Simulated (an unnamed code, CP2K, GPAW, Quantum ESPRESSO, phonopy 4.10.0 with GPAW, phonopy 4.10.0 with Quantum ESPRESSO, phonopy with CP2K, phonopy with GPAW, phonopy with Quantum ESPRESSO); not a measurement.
# TlIn2 (P6/mmm): modes at Γ in several programs

Is this structure of TlIn2 (P6/mmm) stable at the zone centre, and do the programs agree?

Program: Quantum ESPRESSO 7.5. Level of theory: DFT LDA, scalar-relativistic, plane waves, JTH PAW pseudopotentials (first level). Results are calculated unless marked as measured.

Most raw output is cut from this account.

The structure was built from a prototype and need not be the compound's stable phase.

### 1. The structure

The structure is hexagonal, space group P6/mmm (No. 191). Conventional cell: a = 5.584 Å, b = 5.584 Å, c = 3.320 Å, α = 90.00°, β = 90.00°, γ = 120.00°. Tl has 2 Tl at 3.32 Å and 12 In at 3.63 Å nearest. Nearest to In lie 5 In at 3.22 to 3.32 Å and 6 Tl at 3.63 Å. Farther neighbours are not listed.

### 2. A first look

A cheap run with smearing and empty bands tells whether the crystal has a gap, which sets the smearing width and the k meshes later on.

This step: DFT LDA, scalar-relativistic, plane waves, PAW; PAW set soft_1 (unnamed code).

Input file input.yaml:

```yaml
crystal:
  lattice:
    - [5.58408, 0.0, 0.0]
    - [-2.79204, 4.83595, 0.0]
    - [0.0, 0.0, 3.31969]
  atoms:
    - { symbol: Tl, position: [0.0, 0.0, 0.0] }
    - { symbol: In, position: [0.66666667, 0.33333333, 0.5] }
    - { symbol: In, position: [0.33333333, 0.66666667, 0.5] }
kpoints:
  mp_grid: { grid: [6, 6, 6] }
hamiltonian:
  xc: lda
  pseudopotentials: { kind: paw, paw: { folder: soft_1 }, xc_functional: pbe }
scf:
  occupations: { method: gaussian, width: 0.1 }
output:
  forces: true
  stress: true
  eigenvalues: true
```

The run is started by

```sh
dft run input.yaml --threads 4 --pin off --max-ram 9216MiB --backend cpu --events-out ev --progress --plain --runs-dir out
```

Elapsed: 1.8 s, on 4 threads of Arm Neoverse V1, shared host; peak memory 0.37 GiB.

Numbers from this step:

```yaml
pressure: -4.635 GPa
volume_per_atom: 29.88 Å³
gap_on_the_k_mesh: 0 eV
```

No gap opens on this mesh, so smearing is kept; the start stands at -4.6 GPa.

### 3. Relaxing the cell, Quantum ESPRESSO LDA

A level has its own equilibrium cell, which is sought here; levels that aren't relaxed below take the first one's cell. Plane waves with JTH PAW potentials: the basis doesn't move with the atoms and converges with the cutoff.

This step: DFT LDA, scalar-relativistic, plane waves, JTH PAW pseudopotentials (Quantum ESPRESSO 7.5).

Input file relax.py:

```python
import os
import numpy as np
from ase.io import read, write
from ase.calculators.espresso import Espresso, EspressoProfile
from ase.constraints import FixSymmetry
from ase.optimize import BFGS
from ase.filters import FrechetCellFilter

def calculator(label):
    return Espresso(profile=EspressoProfile(command='mpirun -n 4 pw.x -nk 4', pseudo_dir=os.path.abspath('pseudo')), directory=label,
                    pseudopotentials={'Tl': 'Tl.upf', 'In': 'In.upf'}, kpts=(9, 9, 12),
                    input_data=dict(ecutwfc=54.0, ecutrho=270.0, occupations='smearing', smearing='fd', degauss=0.00735, conv_thr=1e-10,
                                    mixing_beta=0.7, electron_maxstep=200, tprnfor=True, tstress=True, disk_io='none'))

atoms = read('POSCAR')
atoms.set_constraint(FixSymmetry(atoms, symprec=1e-3))
atoms.calc = calculator('relax')
opt = BFGS(FrechetCellFilter(atoms), trajectory='relax.traj')
if not opt.run(fmax=0.002, steps=80):
    raise RuntimeError('relaxation not converged')
print('cell', atoms.cell.cellpar().round(4), 'volume per atom', round(atoms.get_volume() / len(atoms), 4))
```

Input file POSCAR:

```
Tl In
 1.0000000000000000
     5.5840800000000002    0.0000000000000000    0.0000000000000000
    -2.7920400000000001    4.8359500000000004    0.0000000000000000
     0.0000000000000000    0.0000000000000000    3.3196900000000000
 Tl  In 
   1   2
Direct
  0.0000000000000000  0.0000000000000000  0.0000000000000000
  0.6666666700000000  0.3333333300000000  0.5000000000000000
  0.3333333299999999  0.6666666700000000  0.5000000000000000
```

The run is started by

```sh
python relax.py
```

Relaxation path:

```csv
step,energy less that of the first step (eV),volume (Å³)
1,0.0000,89.65
2,-0.0326,88.44
3,-0.1408,72.85
4,-0.1909,77.43
5,-0.1885,76.57
6,-0.1881,76.50
7,-0.1880,76.48
8,-0.1878,76.42
9,-0.1879,76.42
10,-0.1881,76.47
11,-0.1882,76.50
```

```csv
"conventional cell, symmetrised",before,after,change
a (Å),5.584,5.308,-4.9 %
b (Å),5.584,5.308,-4.9 %
c (Å),3.320,3.135,-5.6 %
volume (Å³/atom),29.88,25.50,-14.7 %
```

Final coordinates:

```
Tl In
1.0
     5.30802    0.00000    0.00000
    -2.65401    4.59688    0.00000
     0.00000    0.00000    3.13511
Tl In
1 2
Direct
  0.00000 0.00000 0.00000
  0.66667 0.33333 0.50000
  0.33333 0.66667 0.50000
```

Worked out from the results:

| Property | Result |
| --- | --- |
| volume per atom | 25.50 Å³ |

The cutoff is raised for this step, since the stress converges more slowly than the forces and a low one would shrink the cell.

### 4. Displaced cells, Quantum ESPRESSO LDA (own cell)

At the zone centre all cells move alike, so single atoms of the unit cell are moved, by 0.02 Å along the few directions that symmetry leaves unlike.

Input file forces.py:

```python
import os
import numpy as np
from ase.io import read, write
from ase.calculators.espresso import Espresso, EspressoProfile
from glob import glob

def calculator(label):
    return Espresso(profile=EspressoProfile(command='mpirun -n 4 pw.x -nk 4', pseudo_dir=os.path.abspath('pseudo')), directory=label,
                    pseudopotentials={'Tl': 'Tl.upf', 'In': 'In.upf'}, kpts=(9, 9, 12),
                    input_data=dict(ecutwfc=40.0, ecutrho=200.0, occupations='smearing', smearing='fd', degauss=0.00735, conv_thr=1e-10,
                                    mixing_beta=0.7, electron_maxstep=200, tprnfor=True, tstress=False, disk_io='none'))

forces = []
for name in sorted(glob('POSCAR-*')):
    atoms = read(name, format='vasp')
    atoms.calc = calculator(name.replace('POSCAR', 'disp'))
    forces.append(atoms.get_forces())
    print(name, 'energy', round(atoms.get_potential_energy(), 6), 'eV  largest force', round(float(abs(forces[-1]).max()), 5), 'eV/A', flush=True)
np.save('forces.npy', np.array(forces))
```

Input file POSCAR:

```
Tl In
 1.0000000000000000
     5.3080208250476506    0.0000000000000000    0.0000000000000000
    -2.6540104125238249    4.5968808783081023    0.0000000000000000
     0.0000000000000000    0.0000000000000000    3.1351138999999986
 Tl  In 
   1   2
Direct
  0.0000000000000000  0.0000000000000000  0.0000000000000000
  0.6666666666666666  0.3333333333333333  0.5000000000000000
  0.3333333333333333  0.6666666666666666  0.5000000000000000
```

Input file displace.py:

```python
import phonopy
from phonopy.interface.calculator import read_crystal_structure, write_supercells_with_displacements

cell, info = read_crystal_structure('POSCAR', interface_mode='vasp')
ph = phonopy.Phonopy(cell, supercell_matrix=[1, 1, 1], primitive_matrix='P')
ph.generate_displacements(distance=0.02)
write_supercells_with_displacements('vasp', ph.supercell, ph.supercells_with_displacements)
ph.save('phonopy_disp.yaml')
print(len(ph.supercells_with_displacements), 'displaced supercells of', len(ph.supercell), 'atoms')
```

The run is started by

```sh
python displace.py
python forces.py
```

The largest force components lie between 0.034 and 0.049 eV/Å. The forces are taken at 40 Ry, well under the cutoff of the relaxation, so they carry a larger basis error.

### 5. From forces to phonons, Quantum ESPRESSO LDA (own cell)

Forces over shifts give the constants, symmetry fills in the rest, and the drift of the forces is removed so that the acoustic modes vanish at Γ.

Input file phonons.py:

```python
import numpy as np
import phonopy

ph = phonopy.load('phonopy_disp.yaml', produce_fc=False, is_nac=False)
f = np.load('forces.npy')
ph.forces = f - f.mean(axis=1, keepdims=True)
ph.produce_force_constants()
ph.symmetrize_force_constants()
ph.run_qpoints([[0, 0, 0]])
print('THz', np.round(ph.qpoints.frequencies[0], 3))
ph.set_irreps([0, 0, 0], degeneracy_tolerance=0.05)
ph.show_irreps()
```

The run is started by

```sh
python phonons.py
```

Worked out from the results:

* highest optical zone-centre mode (no LO-TO term): 105.5 cm⁻¹
* lowest optical zone-centre mode: 11.19 cm⁻¹

No LO-TO term; unit eigenvectors of the mass-weighted matrix. Modes at Γ, with each element's share of the kinetic energy:

| mode | frequency (cm⁻¹) | Tl % | In % |
| --- | --- | --- | --- |
| 1 | 0.0 | 47 | 53 |
| 2 | 0.0 | 47 | 53 |
| 3 | 0.0 | 47 | 53 |
| 4 | 11.2 | 0 | 100 |
| 5 | 36.5 | 53 | 47 |
| 6 | 70.3 | 53 | 47 |
| 7 | 70.3 | 53 | 47 |
| 8 | 105.5 | 0 | 100 |
| 9 | 105.5 | 0 | 100 |

Displacements in mode 5 (36.5 cm⁻¹), the largest set to 1:
```
Tl1  0.00  0.00  1.00
In2  0.00  0.00 -0.89
In3  0.00  0.00 -0.89
```

Displacements in mode 8 (105.5 cm⁻¹), the largest set to 1:
```
Tl1  0.00  0.00  0.00
In2 -0.11  1.00  0.00
In3  0.11 -1.00  0.00
```

The lowest optical mode at Γ lies at 11 cm⁻¹.

### 6. Relaxing the cell, GPAW LDA

A level has its own equilibrium cell, which is sought here; levels that aren't relaxed below take the first one's cell. Plane waves don't move with the atoms and converge with the cutoff; the PAW setups add fixed atomic parts.

This step: DFT LDA, scalar-relativistic, plane waves, GPAW PAW setups (GPAW 26.7.0).

Input file relax.py:

```python
import os
import numpy as np
from ase.io import read, write
from gpaw import GPAW, PW, FermiDirac
from ase.constraints import FixSymmetry
from ase.optimize import BFGS
from ase.filters import FrechetCellFilter

def calculator(label):
    return GPAW(mode=PW(650), xc='LDA', kpts={'size': (9, 9, 14), 'gamma': True}, occupations=FermiDirac(0.1),
                convergence={'forces': 1e-4, 'density': 1e-7}, maxiter=200, txt=label + '.txt')

atoms = read('POSCAR')
atoms.set_constraint(FixSymmetry(atoms, symprec=1e-3))
atoms.calc = calculator('relax')
opt = BFGS(FrechetCellFilter(atoms), trajectory='relax.traj')
if not opt.run(fmax=0.002, steps=80):
    raise RuntimeError('relaxation not converged')
print('cell', atoms.cell.cellpar().round(4), 'volume per atom', round(atoms.get_volume() / len(atoms), 4))
```

POSCAR is that of step 4.

The run is started by

```sh
mpirun -n 4 gpaw python relax.py
```

Relaxation path:

```
step  energy less that of the first step (eV)  volume (Å³)
   1                                   0.0000        76.50
   2                                  -0.0002        76.57
   3                                  -0.0012        77.26
   4                                  -0.0013        77.28
   5                                  -0.0017        77.45
   6                                  -0.0020        77.45
   7                                  -0.0022        77.29
   8                                  -0.0022        77.18
   9                                  -0.0023        77.15
```

```
conventional cell, symmetrised  before  after  change
                         a (Å)   5.308  5.281  -0.5 %
                         b (Å)   5.308  5.281  -0.5 %
                         c (Å)   3.135  3.194  +1.9 %
              volume (Å³/atom)   25.50  25.72  +0.9 %
```

Final coordinates:

```cif
data_structure
_symmetry_space_group_name_H-M 'P 1'
_symmetry_Int_Tables_number 1
_cell_length_a 5.2810
_cell_length_b 5.2810
_cell_length_c 3.1943
_cell_angle_alpha 90.000
_cell_angle_beta 90.000
_cell_angle_gamma 120.000
_cell_volume 77.15
loop_
_atom_site_label
_atom_site_type_symbol
_atom_site_fract_x
_atom_site_fract_y
_atom_site_fract_z
_atom_site_occupancy
Tl1 Tl 0.00000 0.00000 0.00000 1
In2 In 0.66667 0.33333 0.50000 1
In3 In 0.33333 0.66667 0.50000 1
```

Worked out from the results:

```
volume per atom : 25.72 Å³
```

Its volume is 0.9 % above that of the first level. The cutoff is raised for this step, since the stress converges more slowly than the forces and a low one would shrink the cell.

### 7. Displaced cells, GPAW LDA (own cell)

Input file forces.py:

```python
import os
import numpy as np
from ase.io import read, write
from gpaw import GPAW, PW, FermiDirac
from glob import glob
from ase.parallel import parprint, world

def calculator(label):
    return GPAW(mode=PW(500), xc='LDA', kpts={'size': (9, 9, 14), 'gamma': True}, occupations=FermiDirac(0.1),
                convergence={'forces': 1e-4, 'density': 1e-7}, maxiter=200, txt=label + '.txt')

forces = []
for name in sorted(glob('POSCAR-*')):
    atoms = read(name, format='vasp')
    atoms.calc = calculator(name.replace('POSCAR', 'disp'))
    forces.append(atoms.get_forces())
    parprint(name, 'energy', round(atoms.get_potential_energy(), 6), 'eV  largest force', round(float(abs(forces[-1]).max()), 5), 'eV/A', flush=True)
if world.rank == 0:
    np.save('forces.npy', np.array(forces))
```

Input file POSCAR:

```
Tl In
 1.0000000000000000
     5.2809896784510020    0.0000000000000000    0.0000000000000000
    -2.6404948142255007    4.5734712330957388    0.0000000000000000
     0.0000000000000000    0.0000000000000000    3.1942645999999999
 Tl  In 
   1   2
Direct
  0.0000000000000000  0.0000000000000000  0.0000000000000000
  0.6666666666666666  0.3333333333333333  0.4999999999999999
  0.3333333333333333  0.6666666666666666  0.4999999999999999
```

displace.py is that of step 4.

The run is started by

```sh
python displace.py
mpirun -n 4 gpaw python forces.py
```

Numbers from this step:

| Quantity | Value |
| --- | --- |
| net force left over, by displaced cell | 0, 0 eV/Å |

The largest force components lie between 0.033 and 0.048 eV/Å.

### 8. Force constants by phonopy, GPAW LDA (own cell)

phonons.py is that of step 5.

The run is started by

```sh
python phonons.py
```

Worked out from the results:

- highest optical zone-centre mode (no LO-TO term): 105.2 cm⁻¹
- lowest optical zone-centre mode: 11.69 cm⁻¹

No LO-TO term; unit eigenvectors of the mass-weighted matrix. Modes at Γ, with each element's share of the kinetic energy:

| mode | frequency (cm⁻¹) | Tl % | In % |
| --- | --- | --- | --- |
| 1 | 0.0 | 47 | 53 |
| 2 | 0.0 | 47 | 53 |
| 3 | 0.0 | 47 | 53 |
| 4 | 11.7 | 0 | 100 |
| 5 | 39.4 | 53 | 47 |
| 6 | 70.2 | 53 | 47 |
| 7 | 70.2 | 53 | 47 |
| 8 | 105.2 | 0 | 100 |
| 9 | 105.2 | 0 | 100 |

Displacements in mode 5 (39.4 cm⁻¹), the largest set to 1:
```
Tl1  0.00  0.00  1.00
In2  0.00  0.00 -0.89
In3  0.00  0.00 -0.89
```

Displacements in mode 7 (70.2 cm⁻¹), the largest set to 1:
```
Tl1  0.00  1.00  0.00
In2  0.00 -0.89  0.00
In3  0.00 -0.89  0.00
```

The highest optical mode goes from 105.5 cm⁻¹ in the first level to 105.2 cm⁻¹, in a cell 0.9 % larger.

### 9. Side by side: Quantum ESPRESSO LDA JTH PAW 40 (own cell) and GPAW LDA 500 (own cell)

Modes are matched by rank at each shared wavevector, so modes of unlike symmetry can be paired where their order differs.

Numbers from this step:

* root-mean-square difference: 1.23 cm⁻¹
* largest difference: 2.94 cm⁻¹

Mode numbers are those of the first run; the acoustic modes at Γ are left out. Frequencies side by side, by row:

| q (reciprocal lattice) | mode | Quantum ESPRESSO LDA JTH PAW 40 (own cell) (cm⁻¹) | GPAW LDA 500 (own cell) (cm⁻¹) |
| --- | --- | --- | --- |
| 0 0 0 | 4 | 11.19 | 11.69 |
| 0 0 0 | 5 | 36.48 | 39.42 |
| 0 0 0 | 6 | 70.26 | 70.15 |
| 0 0 0 | 7 | 70.26 | 70.15 |
| 0 0 0 | 8 | 105.5 | 105.2 |
| 0 0 0 | 9 | 105.5 | 105.2 |

The largest difference on the solved modes is 2.9 cm⁻¹, 2.8 % of the first level's highest frequency.

[end of part 1 of 2]

[Host names and launcher messages were left out of these logs when they were recorded.]

[Logs are printed without paths, hosts, clocks, repeated set-up lines and the standing remarks that a program may print on its own settings, such as how far it seeks lower states.]

[Hosts, paths, dates, database ids (printed as entryN), source tags and the programs' standing remarks are cut or masked in the printed files.]
